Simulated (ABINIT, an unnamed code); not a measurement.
# Sb: heat capacity C_V against temperature, fitted and tested on a withheld row

System: Sb, 2 Sb in the cell. Cell as run: a = 4.003, b = 4.003, c = 14.600 Å, angles 90.0, 90.0, 120.0°, 2 atoms. From the study “Sb (P-3m1): phonons by linear response”.

Method: DFT LDA, scalar-relativistic, plane waves, HGH norm-conserving pseudopotentials (ABINIT 10.8.3). Settings shared by all rows: cutoff 20 Ha, 9×9×1 k-mesh, nonlocal form spherical harmonics, fixed occupations, 3×3×1 q-mesh, DOS mesh 13×13×1. These are harmonic frequencies at zero temperature: anharmonic shifts and linewidths and thermal expansion are left out. Spin-orbit coupling is left out, which can matter for the heavy elements here. The HGH files keep few electrons and have no core correction, which is cheap but rough for Sb. A run in a second program is left out, since it treats the direction across the vacuum otherwise.

Harmonic thermodynamic functions per atom, summed over the density of states scaled to three modes an atom; melting is ignored.

The table, with one value held back:

```csv
temperature (K),heat capacity C_V (J/mol-atom/K)
0,0.00
50,13.26
100,19.80
200,23.38
300,24.22
400,24.53
500,?
600,24.76
700,24.81
800,24.84
900,24.86
1000,24.88
```

What heat capacity C_V should the row at temperature = 500 K hold? Fit a suitable law to the other rows.

**Law.** At high temperature the harmonic heat capacity approaches 3R as C_V = 3R (1 − Θ²/20T² + b/T⁴), a parabola in 1/T², with Θ the second-moment Debye temperature. Only rows above 0.85 × 3R are used. In symbols, C_V = c0 + c1 w + c2 w², w = 10⁴/T², with heat capacity C_V in J/mol-atom/K.

**Fit.** Least squares on 8 rows gives c0 = 24.9456, c1 = -6.7541 and c2 = 1.9679.

```
temperature (K)         w  computed     fit  computed − fit
            200      0.25     23.38  23.380           0.000
            300   0.11111     24.22  24.219           0.001
            400    0.0625     24.53  24.531          -0.001
            600  0.027778     24.76  24.760           0.000
            700  0.020408     24.81  24.809           0.001
            800  0.015625     24.84  24.841          -0.001
            900  0.012346     24.86  24.863          -0.003
           1000      0.01     24.88  24.878           0.002
```

The intercept, 24.95, stands against 3R = 24.94 J/(mol K). From the linear term, Θ = √(−20 × 10⁴ c1 / c0) = 233 K.

**Prediction.** At temperature = 500 K, w = 0.04, so the law predicts 24.679 J/mol-atom/K. The computed value is 24.68 J/mol-atom/K, within one unit of its last digit of the prediction. The row lies between fitted rows, so this is an interpolation. The miss is of the size of the rounding of the printed values.

Measured cost of this study's runs, whether or not they are used above (ABINIT, LDA, Sb, 2 atoms, k-mesh 9×9×1, cutoff 20 Ha), on shared hosts:

| run | q-mesh | hardware | wall time |
| --- | --- | --- | --- |
| single point | – | 4 MPI ranks of Arm Neoverse V2 | 4.1 s |
| phonons by linear response | 3×3×1 | 4 MPI ranks of Arm Neoverse V2 | 1.7 min |
| phonon density of states | 3×3×1 | 1 thread of Arm Neoverse V2 | 0.51 s |

Each time is that of one step. Some steps read the files of earlier runs, which need not all be listed here.

[Host names and launcher messages were left out of these logs when they were recorded.]

[Logs are printed without paths, hosts, clocks, repeated set-up lines and the standing remarks that a program may print on its own settings, such as how far it seeks lower states.]

[Hosts, paths, dates, database ids (printed as entryN), source tags and the programs' standing remarks are cut or masked in the printed files.]
